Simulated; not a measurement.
In doubt: masses and optical values from hybrid runs of this build are listed as unsure (in some of the runs), which bears on the screening that GW takes from such a start.

Consider MoS2 (2H monolayer).

The cell holds 3 atoms: 1 Mo and 2 S. Its edges and angles: a = 3.117 Å, b = 3.117 Å, c = 29.500 Å, α = 90.0°, β = 90.0°, γ = 120.0°. Vacuum lies along c.

```xyz
3
Lattice="3.1167 0.0000 0.0000 -1.5583 2.6991 0.0000 0.0000 0.0000 29.5000" Properties=species:S:1:pos:R:3
Mo    0.0000    1.7994   14.7500
S     1.5583    0.8997   16.3143
S     1.5583    0.8997   13.1857
```

The structure was relaxed with PBEsol-D3(BJ). The runs that relaxed it are not among those shown. PAW set soft_2, made with PBE.

Gaps computed with an electronic-structure code without a self-energy: HSE06 2.39 eV.

Q: What gap should G0W0 on HSE06 give (9×9×1 mesh, 223 empty bands, screening to 54 eV, default PAW files)?

About 2.92 eV: on its mesh the run moves the gap from 2.39 eV by +0.52 eV. Bands and cutoff are finite, so the gap is not at the basis limit. The miss can reach some tenths of an eV and take either sign; the mesh is an error of its own. The mesh in the plane is coarse for a sheet; gap and any exciton binding can still move on denser ones. The many-body steps are scalar-relativistic: spin-orbit coupling is not in them.

Run times and hardware (HSE06, MoS2, 3 atoms, k-mesh 9×9×1, cutoff 420 eV), all on 1 × NVIDIA H100 80GB HBM3 (shared by up to 6 runs) with 3 threads of AMD EPYC 7R13 (Zen 3), shared host:

| run | empty bands | screening cutoff | frequencies | wall time |
| --- | --- | --- | --- | --- |
| SCF and bands | – | – | – | 14 s |
| G0W0 | 223 | 54 eV | contour deformation | 45 s |

[Paths, hosts, dates, memory and timing lines, banners, echoed tables and standing remarks are left out of the program output.]

[Logs are printed without paths, hosts, clocks, repeated set-up lines and the standing remarks that a program may print on its own settings, such as how far it seeks lower states.]

[Runs of the session that timed out or met a known fault of the program may be left out.]

[Cells called generated may have been cut or substituted from an entry of the Crystallography Open Database or the Materials Project.]

[Hosts, paths, dates, database ids (printed as entryN), source tags and the programs' standing remarks are cut or masked in the printed files.]
